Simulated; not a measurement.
# The Cr2NOS MXene monolayer between two gates, part 3 of 4

Aim: charge, voltage and capacitance of the Cr2NOS MXene monolayer in a field-effect set-up.

Plane-wave DFT, PBE-D3(BJ), built-in PAW (the session's first sound run).

So far, potential beyond the upper barrier and gate, less the barrier, from the Fermi level (eV): step 3 (gated layer, added electrons 0) 6.54; step 4 (gated layer, added electrons 1×10¹³ per cm²) 6.15.

### Step 7. Gated layer, added electrons -3×10¹³ per cm²

Input file input.yaml:

```yaml
crystal:
  lattice:
    - [2.9932552246, 0.0, 0.0]
    - [-1.4966276123, 2.5922350645, 0.0]
    - [0.0, 0.0, 39.5726926109]
  atoms:
    - { symbol: S, position: [0.3333333333, 0.6666666667, 0.4409606435], spin: 0.09 }
    - { symbol: Cr, position: [0.6666666667, 0.3333333333, 0.4814077439], spin: -1.71 }
    - { symbol: "N", position: [0.0, 0.0, 0.5059696988], spin: 0.03 }
    - { symbol: Cr, position: [0.3333333333, 0.6666666667, 0.536952743], spin: 1.99 }
    - { symbol: O, position: [0.6666666667, 0.3333333333, 0.5590393565], spin: -0.01 }
  periodic: [true, true, false]
  symmetry: { detect: true }
magnetization:
  spin_polarized: true
total_charge: 0.023278
kpoints:
  mp_grid: { grid: [60, 60, 1] }
hamiltonian:
  xc: pbe
  dispersion: d3bj
scf:
  occupations: { method: fermi_dirac, width: 0.02585 }
  convergence: { dr2_threshold: 1.0e-10 }
output:
  forces: true
  eigenvalues: true
  write_potential: true
  write_density: true
  volumetric_format: npy
external_charges:
  - { charge: 0, barrier: 10, axis: 3, height: 25.623, sigma: 0.25 }
  - { charge: -0.011639, axis: 3, height: 27.123, sigma: 0.5 }
  - { charge: 0, barrier: 10, axis: 3, height: 13.95, sigma: 0.25 }
  - { charge: -0.011639, axis: 3, height: 12.45, sigma: 0.5 }
```

On the command line:

```console
dft run input.yaml --threads 4 --pin off --max-ram 12288MiB --backend cpu --events-out ev --progress --plain --runs-dir out
```

Numbers of over 12 decimals in the logs are rounded to 6 here.

The program printed:

```text
[...]
Crystal: 5 atoms, lattice volume = 307.053 Å³
Basis set: ecut = 420 eV, 5821 PW (Γ), exchange–correlation on 48×48×540 points (8 copies of the dense FFT grid, shifted against one another)
Bands: 30, of which v1, the nominal top of the filled ones, is band 22 counted from 1 (21 counted from 0)
Symmetry: 6 space group operations
[...]
k-point 0 ↑: bands = [... 18 lower, -8.7521, -8.7521, -7.3641, -6.9353, -6.9353, -6.2371, -6.2371, -5.5206, ... 4 higher]
  k-point 1 ↑: bands = [... 18 lower, -8.7526, -8.7511, -7.3745, -6.9519, -6.9467, -6.2319, -6.2252, -5.5108, ... 4 higher]
  k-point 2 ↑: bands = [... 18 lower, -8.7535, -8.7480, -7.4083, -6.9948, -6.9788, -6.2187, -6.1915, -5.4825, ... 4 higher]
  k-point 330 ↓: bands = [... 18 lower, -10.4873, -10.2263, -7.8119, -7.5081, -7.4654, -5.6708, -5.5907, -5.0449, ... 4 higher]
[key lines of the parts left out:]
SCF converged after 15 iterations
Magnetization: 0.4746 μB (22.7257 up, 22.2510 down)
Free energy (F): -8611.731186 eV
Fermi energy:    -7.175500 eV
```

The job ended after 5.1 min (4 threads of Arm Neoverse V2, shared host; peak memory 4 GiB).

Against the uncharged case this takes -1.14 V.

### Step 8. Gated layer, added electrons 10×10¹³ per cm²

input.yaml, the sections that differ from step 7:

```yaml
total_charge: -0.077592
kpoints:
  mp_grid: { grid: [60, 60, 1] }
  band_path:
    path: [[0, 0, 0], [0.5, 0, 0], [0.33333333, 0.33333333, 0], [0, 0, 0]]
    npoints: 16
output:
  forces: true
  eigenvalues: true
  dos: { projected: true, e_range: [-3, 3], de: 0.01 }
  write_potential: true
  write_density: true
  volumetric_format: npy
  elf: true
external_charges:
  - { charge: 0, barrier: 10, axis: 3, height: 25.623, sigma: 0.25 }
  - { charge: 0.038796, axis: 3, height: 27.123, sigma: 0.5 }
  - { charge: 0, barrier: 10, axis: 3, height: 13.95, sigma: 0.25 }
  - { charge: 0.038796, axis: 3, height: 12.45, sigma: 0.5 }
# crystal, magnetization, hamiltonian, scf: as in step 7
```

The program printed:

```text
[...]
Crystal: 5 atoms, lattice volume = 307.053 Å³
Basis set: ecut = 420 eV, 5821 PW (Γ), exchange–correlation on 48×48×540 points (8 copies of the dense FFT grid, shifted against one another)
Bands: 30, of which v1, the nominal top of the filled ones, is band 23 counted from 1 (22 counted from 0)
Symmetry: 6 space group operations
[...]
k-point 0 ↑: bands = [... 19 lower, -3.8399, -2.5185, -2.0624, -2.0624, -1.3202, -1.3202, -0.6225, 0.0266, ... 3 higher]
  k-point 1 ↑: bands = [... 19 lower, -3.8389, -2.5275, -2.0801, -2.0733, -1.3154, -1.3088, -0.6126, 0.0169, ... 3 higher]
  k-point 2 ↑: bands = [... 19 lower, -3.8360, -2.5573, -2.1264, -2.1042, -1.3034, -1.2765, -0.5840, -0.0115, ... 3 higher]
  k-point 330 ↓: bands = [... 19 lower, -5.4074, -2.9245, -2.6336, -2.5876, -0.7819, -0.6415, -0.1251, 0.2924, ... 3 higher]
[key lines of the parts left out:]
SCF converged after 14 iterations
Magnetization: 0.4970 μB (22.7873 up, 22.2903 down)
Free energy (F): -8612.216036 eV
Fermi energy:    -2.277157 eV
```

Run time: 5.6 min. Hardware: 4 threads; peak memory 4 GiB.

Running mean over a fixed 2.8 Å (it still follows the layers) of the planar mean; beyond a gate it holds the 10 eV model barrier. The electron's electrostatic potential energy less the Fermi level by z:

```tsv
z (Å)	electron's electrostatic potential energy less the Fermi level (eV)
4	12.0
6	12.0
8	12.0
10	12.0
12	12.2
14	8.20
16	1.51
18	-8.10
20	-11.0
22	-5.65
24	4.94
26	9.99
28	12.7
30	12.6
32	12.6
34	12.6
36	12.6
```

Against the uncharged case this takes +3.76 V.

### Step 9. Gated layer, added electrons -10×10¹³ per cm²

Changes to input.yaml since step 8:

```diff
@@ -15,3 +15,3 @@
   spin_polarized: true
-total_charge: -0.077592
+total_charge: 0.077592
 kpoints:
@@ -37,4 +37,4 @@
   - { charge: 0, barrier: 10, axis: 3, height: 25.623, sigma: 0.25 }
-  - { charge: 0.038796, axis: 3, height: 27.123, sigma: 0.5 }
+  - { charge: -0.038796, axis: 3, height: 27.123, sigma: 0.5 }
   - { charge: 0, barrier: 10, axis: 3, height: 13.95, sigma: 0.25 }
-  - { charge: 0.038796, axis: 3, height: 12.45, sigma: 0.5 }
+  - { charge: -0.038796, axis: 3, height: 12.45, sigma: 0.5 }
```

The program printed:

```text
[...]
Crystal: 5 atoms, lattice volume = 307.053 Å³
Basis set: ecut = 420 eV, 5821 PW (Γ), exchange–correlation on 48×48×540 points (8 copies of the dense FFT grid, shifted against one another)
Bands: 30, of which v1, the nominal top of the filled ones, is band 22 counted from 1 (21 counted from 0)
Symmetry: 6 space group operations
[...]
k-point 0 ↑: bands = [... 18 lower, -11.4341, -11.4341, -10.0122, -9.5991, -9.5991, -8.9262, -8.9262, -8.2013, ... 4 higher]
  k-point 1 ↑: bands = [... 18 lower, -11.4345, -11.4331, -10.0233, -9.6151, -9.6109, -8.9206, -8.9139, -8.1915, ... 4 higher]
  k-point 2 ↑: bands = [... 18 lower, -11.4350, -11.4300, -10.0596, -9.6560, -9.6438, -8.9067, -8.8793, -8.1633, ... 4 higher]
  k-point 330 ↓: bands = [... 18 lower, -13.1156, -12.8600, -10.4824, -10.1716, -10.1309, -8.3427, -8.2897, -7.7321, ... 4 higher]
[key lines of the parts left out:]
SCF converged after 14 iterations
Magnetization: 0.4677 μB (22.6951 up, 22.2274 down)
Free energy (F): -8611.277874 eV
Fermi energy:    -9.852853 eV
```

Run time: 4.8 min. Hardware: 4 threads; peak memory 4 GiB; 19 min of CPU time.

The density of states has structure finer than the step of the table below, so its rows give means over 0.2 eV, whole bins alone (the curve runs from -3 to 1.99 eV). Peaks (eV: height): total -2.64: 10.2, -1.05: 13.5, -0.70: 8.98, -0.25: 11.2, 1.51: 10.4, 1.59: 13.7, 1.81: 9.25; up -2.64: 8.27, -1.05: 12.1, -0.70: 8.19, -0.26: 3.95, 1.59: 10.3, 1.71: 5.18, 1.84: 4.46; down -2.76: 4.28, -1.20: 3.61, -0.25: 7.63, -0.05: 4.46, 1.29: 3.90, 1.51: 9.87, 1.81: 4.97.

The density of states by energy, zero at the Fermi level; means over each step; values in states/eV a cell:

```tsv
energy (eV)	total	up	down
-2.8	2.98	1.05	1.93
-2.6	4.50	2.77	1.73
-2.4	2.38	0.899	1.48
-2.2	2.30	0.929	1.37
-2.0	1.92	0.584	1.34
-1.8	1.67	0.647	1.03
-1.6	1.84	1.38	0.460
-1.4	1.88	1.56	0.317
-1.2	3.63	1.58	2.05
-1.0	4.45	3.13	1.32
-0.8	2.64	1.69	0.947
-0.6	3.44	3.09	0.350
-0.4	1.51	0.998	0.514
-0.2	6.60	2.28	4.32
0.0	4.00	1.72	2.28
0.2	2.11	0.638	1.47
0.4	0.708	0	0.708
0.6	0.785	0	0.785
0.8	0.937	0.937	0
1.0	2.66	2.66	0
1.2	1.87	1.28	0.591
1.4	2.74	0.663	2.08
1.6	7.82	4.09	3.73
1.8	6.59	3.79	2.80
```

Against the uncharged case this takes -3.82 V.

### Step 10. The series together

This step: plane-wave DFT, PBE-D3(BJ), built-in PAW; charging by gates.

The potential behind each gate is read from every run and counted from the uncharged case.

Voltage on the gate against the layer's Fermi level, from the uncharged case, mean of the two gates. Table of gate voltage by added electrons:

```tsv
added electrons (10¹³ per cm²)	gate voltage (V)
-10.00	-3.82
-3.00	-1.14
-1.00	-0.379
0.00	0
1.00	0.379
3.00	1.13
10.00	3.76
```

Charge step over voltage step between neighbouring densities. The total capacitance by added electrons:

```tsv
added electrons (10¹³ per cm²)	total capacitance (µF/cm²)
-6.50	4.19
-2.00	4.21
-0.50	4.22
0.50	4.23
2.00	4.24
6.50	4.27
```

Total moment against added electrons:

```tsv
added electrons (1e13 /cm²)	total moment (μB)
-10.00	0.468
-3.00	0.475
-1.00	0.477
0.00	0.479
1.00	0.480
3.00	0.484
10.00	0.497
```

By hand: 10¹³ electrons per cm² are 0.001 e/Å², which by Gauss's law end a field of 0.181 V/Å. At 10×10¹³ holes per cm², shared by two gates, the field towards a gate is 0.905 V/Å, which over the 5 Å from the outer atoms would drop 4.52 V; the run needs 3.82 V.

### Step 11. Relaxing the charged layer, added electrons -10×10¹³ per cm²

This step: plane-wave DFT, PBE-D3(BJ), built-in PAW.

The charge changes the bonds and the gates pull on the outer atoms, so the atoms are relaxed, with one height held.

input.yaml, the sections that differ from step 9:

```yaml
kpoints:
  mp_grid: { grid: [24, 24, 1] }
scf:
  occupations: { method: fermi_dirac, width: 0.05 }
  convergence: { dr2_threshold: 1.0e-09 }
relax:
  f_tol: 0.003
  max_steps: 50
  constraints: [{ site: 2, fix: z }]
output:
  write_potential: true
  write_density: true
  volumetric_format: npy
# crystal, magnetization, total_charge, hamiltonian, external_charges: as in step 9
```

The program printed:

```text
[...]
Crystal: 5 atoms, lattice volume = 307.053 Å³
Basis set: ecut = 420 eV, 5821 PW (Γ), exchange–correlation on 48×48×540 points (8 copies of the dense FFT grid, shifted against one another)
Bands: 30, of which v1, the nominal top of the filled ones, is band 22 counted from 1 (21 counted from 0)
Symmetry: 6 space group operations
[...]
k-points: 61 of 576 (time reversal used)
[...]
Starting moments: Σ|m| = 3.83 μB on 5 of 5 sites
[...]
SCF iter   1: F=—  HF=-8606.157814 eV  |F-HF|=—  |Δ(HF+E_count)|=         —  Δρ=3.65e-2 (↑3.42e-2 ↓3.65e-2)  dr2=1.58e1  dr2_m=1.14e-1  M=0.421 μB ∫|m|=3.185 μB  β_m=0.30  ethr=3.10e-3  ⟨swp⟩=19.4  Hψ=36580  notcnv=0
[...]
SCF iter  13: F=-8611.289431 eV  HF=-8611.289431 eV  |F-HF|=5.57e-10  |Δ(HF+E_count)|=   2.24e-8  Δρ=1.17e-7 (↑1.13e-7 ↓1.17e-7)  dr2=6.91e-11  dr2_m=2.43e-11  M=0.479 μB ∫|m|=4.723 μB  ethr=1.00e-12  ⟨swp⟩=9.5  Hψ=31799  notcnv=0
SCF 1 converged in 13 iterations: F = -8611.289431 eV  dr2 = 6.91e-11
[...]
relax step   1: F+E_penalty+E_count = -8611.28943150 eV  Δ(F+E_penalty+E_count) = +0.000e0 eV  max|allowed force component| = 2.647e-1 eV/Å  Δτ_max = 0.0000 Å  (13 SCF iters, accepted)
[...]
SCF iter  13: F=-8611.291114 eV  HF=-8611.291114 eV  |F-HF|=2.49e-10  |Δ(HF+E_count)|=  1.09e-10  Δρ=6.01e-8 (↑5.68e-8 ↓6.01e-8)  dr2=8.64e-11  dr2_m=2.99e-12  M=0.474 μB ∫|m|=4.732 μB  ethr=1.00e-12  ⟨swp⟩=9.3  Hψ=24264  notcnv=0
SCF 2 converged in 13 iterations: F = -8611.291114 eV  dr2 = 8.64e-11
relax step   2: F+E_penalty+E_count = -8611.29111402 eV  Δ(F+E_penalty+E_count) = -1.683e-3 eV  max|allowed force component| = 1.372e-1 eV/Å  Δτ_max = 0.0074 Å  (13 SCF iters, accepted)
SCF iter   1: F=—  HF=-8611.291647 eV  |F-HF|=—  |Δ(HF+E_count)|=         —  Δρ=4.02e-4 (↑3.98e-4 ↓4.02e-4)  dr2=1.61e-3  dr2_m=3.23e-4  M=0.465 μB ∫|m|=4.748 μB  β_m=0.65  ethr=4.92e-5  ⟨swp⟩=2.8  Hψ=7995  notcnv=0  defer=213
[...]
SCF iter   8: F=-8611.291733 eV  HF=-8611.291733 eV  |F-HF|=1.22e-9  |Δ(HF+E_count)|=   9.87e-9  Δρ=1.99e-7 (↑1.57e-7 ↓1.99e-7)  dr2=8.12e-10  dr2_m=4.61e-11  M=0.475 μB ∫|m|=4.751 μB  ethr=2.23e-12  ⟨swp⟩=10.0  Hψ=31831  notcnv=0
SCF 3 converged in 8 iterations: F = -8611.291733 eV  dr2 = 8.12e-10
relax step   3: F+E_penalty+E_count = -8611.29173270 eV  Δ(F+E_penalty+E_count) = -6.187e-4 eV  max|allowed force component| = 1.551e-2 eV/Å  Δτ_max = 0.0068 Å  (8 SCF iters, accepted)
[...]
relax step   4: F+E_penalty+E_count = -8611.29175561 eV  Δ(F+E_penalty+E_count) = -2.291e-5 eV  max|allowed force component| = 4.094e-3 eV/Å  Δτ_max = 0.0024 Å  (7 SCF iters, accepted)
SCF iter   1: F=—  HF=-8611.291726 eV  |F-HF|=—  |Δ(HF+E_count)|=         —  Δρ=9.45e-6 (↑9.12e-6 ↓9.45e-6)  dr2=3.23e-7  dr2_m=1.44e-7  M=0.479 μB ∫|m|=4.755 μB  β_m=0.65  ethr=1.04e-8  ⟨swp⟩=3.6  Hψ=8592  notcnv=0  defer=213
[...]
SCF iter   5: F=-8611.291757 eV  HF=-8611.291757 eV  |F-HF|=4.36e-9  |Δ(HF+E_count)|=   2.15e-8  Δρ=1.20e-7 (↑9.91e-8 ↓1.20e-7)  dr2=1.38e-10  dr2_m=9.02e-12  M=0.479 μB ∫|m|=4.755 μB  ethr=1.19e-12  ⟨swp⟩=9.7  Hψ=30631  notcnv=0
SCF 5 converged in 5 iterations: F = -8611.291757 eV  dr2 = 1.38e-10
relax step   5: F+E_penalty+E_count = -8611.29175662 eV  Δ(F+E_penalty+E_count) = -1.010e-6 eV  max|allowed force component| = 2.115e-3 eV/Å  Δτ_max = 0.0003 Å  (5 SCF iters, accepted)
[...]
the band table was solved once a step of the walk had ended and its energy, with any forces and stress, was formed, with the checks that follow a solve (28505 applications of the Hamiltonian). They found nothing against the state; the energy, forces and stress were not computed again (output.eigenvalues in the input reference)
[...]
SCF converged after 5 iterations
Magnetization: 0.4787 μB (22.7006 up, 22.2219 down)
Absolute magnetization: 4.7558 μB (∫|ρ↑−ρ↓|, with the PAW one-centre terms)
[...]
Per-site moments (μB) at R_I (Å): [(0.095940, 0.971338), (-1.710900, 0.818937), (0.035739, 0.818937), (1.974573, 0.795593), (-0.017497, 0.795593)]
Free energy (F): -8611.291757 eV
[...]
Internal energy: -8611.260588 eV  (E = F + TS)
E sigma→0 (E₀):  -8611.276172 eV
Entropy (-TS):   -0.031169 eV (-6.234 meV/atom)
Fermi energy:    -9.790623 eV
[...]
--- Forces (eV/Å), atoms and charges each counted from 1 ---
  atom   1  S      0.00000000     0.00000000     0.00092715
  atom   2  Cr     0.00000000     0.00000000    -0.00211470
  atom   3  N      0.00000000     0.00000000     0.00347360
  atom   4  Cr     0.00000000     0.00000000    -0.00075875
  atom   5  O      0.00000000     0.00000000     0.00043728
  external charge   1     0.00000000     0.00000000     0.00033169
  external charge   2     0.00000000     0.00000000    -0.01755189
  external charge   3     0.00000000     0.00000000    -0.00229265
  external charge   4     0.00000000     0.00000000     0.01755188
  max |Σ_I F_I| component, the external charges' with the atoms': 3.60e-6 eV/Å
--- Band table (eV; the first three rows and the last of 122) ---
  k-point 0 ↑: bands = [... 18 lower, -11.3835, -11.3835, -9.9524, -9.5415, -9.5415, -8.8851, -8.8851, -8.1656, ... 4 higher]
  k-point 1 ↑: bands = [... 18 lower, -11.3843, -11.3773, -10.0311, -9.6242, -9.6119, -8.8550, -8.8114, -8.1076, ... 4 higher]
  k-point 2 ↑: bands = [... 18 lower, -11.3632, -11.3573, -10.3143, -9.7680, -9.7205, -8.8201, -8.6467, -7.9672, ... 4 higher]
  k-point 60 ↓: bands = [... 18 lower, -13.0618, -12.8273, -10.4302, -10.1160, -10.0844, -8.3193, -8.2382, -7.7177, ... 4 higher]
--- Relaxed structure (5 steps of the walk, 5 accepted, 0 SCFs on fresh bases) ---
  F+E_penalty+E_count = -8611.29175662 eV   max|allowed force component| = 2.115e-3 eV/Å
  cell:  # Å, volume = 307.0533 Å³
    - [2.993255, 0.0, 0.0]
    - [-1.496628, 2.592235, 0.0]
    - [0.0, 0.0, 39.5726926109]
  atoms:
    - { symbol: S, position: [0.333333, 0.666667, 0.440857] }
    - { symbol: Cr, position: [0.666667, 0.333333, 0.481276] }
    - { symbol: N, position: [0, 0, 0.505970] }
    - { symbol: Cr, position: [0.333333, 0.666667, 0.537239] }
    - { symbol: O, position: [0.666667, 0.333333, 0.558879] }
```

Elapsed: 2.4 min, on 4 threads; peak memory 1.3 GiB; 9.4 min of CPU time.

The steps of the relaxation:

```tsv
step	energy less that of the first step (eV)	largest force component (eV/Å)
1	0.0000	0.2647
2	-0.0017	0.1372
3	-0.0023	0.0155
4	-0.0023	0.0041
5	-0.0023	0.0021
```

Forces are held to the 6 operations that the run works with; a distortion that breaks them can't arise in this run.

The atoms that moved most (Å):

```tsv
atom	dx	dy	dz	length
Cr4	0.000	0.000	0.011	0.011
O5	0.000	0.000	-0.006	0.006
Cr2	0.000	0.000	-0.005	0.005
```

The relaxed structure:

```xyz
5
Lattice="2.9933 0.0000 0.0000 -1.4966 2.5922 0.0000 0.0000 0.0000 39.5727" Properties=species:S:1:pos:R:3
S     0.0000    1.7282   17.4459
Cr    1.4966    0.8641   19.0454
N     0.0000    0.0000   20.0226
Cr    0.0000    1.7282   21.2600
O     1.4966    0.8641   22.1164
```

This step gave:

```yaml
energy_at_zero_smearing: -8611.2762 eV
total_moment: 0.4787 μB
site_moments: 0.09594, -1.711, 0.03574, 1.975, -0.01750 μB
potential_beyond_the_upper_barrier_and_gate_less_the_barrier_from_the_fermi_level: 10.45 eV
```

The relaxation took 5 steps and lowered the energy by 0.0023 eV; the largest force on the free atoms ends at 0.0021 eV/Å.

(Part 3 of 4 ends here.)

[Logs are printed without paths, hosts, clocks, repeated set-up lines and the standing remarks that a program may print on its own settings, such as how far it seeks lower states.]

[Hosts, paths, dates, database ids (printed as entryN), source tags and the programs' standing remarks are cut or masked in the printed files.]

[Maps of the electrostatic potential energy from the program leave out the sawtooth potential of an applied field or a dipole correction, so their vacuum need not be flat; planar profiles and work functions include it.]
